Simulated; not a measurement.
## Dielectric response of CaF2 (111) films: cost of one run

Plane-wave DFT, PBEsol, built-in PAW. The cell holds 12 atoms.

input.yaml reads:

```yaml
crystal:
  lattice:
    - [3.8608030283, -2.9e-09, 0.0]
    - [-1.9304015116, 3.3435535029, 0.0]
    - [0.0, 0.0, 29.0331636442]
  atoms:
    - { symbol: F, position: [0.6666666667, 0.3333333333, 0.3130010109] }
    - { symbol: Ca, position: [0.3333333333, 0.6666666667, 0.339922158] }
    - { symbol: F, position: [0.0, 0.0, 0.3665960704] }
[... 3 atom lines left out ...]
    - { symbol: F, position: [0.0, 0.0, 0.5270170835] }
    - { symbol: Ca, position: [0.6666666667, 0.3333333333, 0.5535581026] }
    - { symbol: F, position: [0.3333333333, 0.6666666667, 0.5803341208] }
    - { symbol: F, position: [0.6666666667, 0.3333333333, 0.6334039292] }
    - { symbol: Ca, position: [0.3333333333, 0.6666666667, 0.6600778417] }
    - { symbol: F, position: [0.0, 0.0, 0.6869989884] }
kpoints:
  mp_grid: { grid: [12, 12, 1] }
hamiltonian:
  xc: pbesol
scf:
  occupations: { method: fixed }
  convergence: { dr2_threshold: 1.0e-10 }
efield:
  axis: 3
  dipole_correction: true
  ramp_position: 0.97
  ramp_width: 0.06
  amplitude: -0.05
relax:
  f_tol: 0.0006
  max_steps: 70
output:
  write_potential: true
  write_density: true
  volumetric_format: npy
```

Run with:

```console
> dft run input.yaml --threads 4 --pin off --max-ram 16384MiB --backend cpu --events-out ev --progress --plain --runs-dir out
```

The cutoff in use is 420 eV. For reference, a run of the same kind (6 atoms, 19 k-points, 30 bands and 5,787 plane waves; 32 SCF cycles) took 13 s and 0.56 GiB on the same hardware.

**Question.** How long does this run take on 4 threads of Arm Neoverse V1, shared host, and how much memory does it need?

A cutoff of 420 eV is a sphere of radius 10.5 Å⁻¹, so a cell of 375 Å³ holds about V·G³/6π² = 7,324 plane waves. At two electrons a band, the 96 electrons need 48 bands, and 12 more are carried. Symmetry cuts the 12×12×1 mesh from 144 to 19 points. The run has 19 k-points, 60 bands and 7,381 plane waves. Taking the work of a cycle as k-points × spins × bands × plane waves, that is 2.6 times the reference, or 32 s at the reference's 32 cycles. The run needed 33 SCF cycles over 4 ionic steps, which makes it about 33 s. One copy of the wavefunctions takes 0.13 GiB at 16 bytes a coefficient, against 0.049 GiB in the reference; grids, projectors and work arrays come on top. Measured: about 43 s, with a peak of 0.89 GiB. The run took longer than the estimate, which leaves out the steps that grow as the square of the band count.

[Logs are printed without paths, hosts, clocks, repeated set-up lines and the standing remarks that a program may print on its own settings, such as how far it seeks lower states.]

[Hosts, paths, dates, database ids (printed as entryN), source tags and the programs' standing remarks are cut or masked in the printed files.]

[Maps of the electrostatic potential energy from the program leave out the sawtooth potential of an applied field or a dipole correction, so their vacuum need not be flat; planar profiles and work functions include it.]
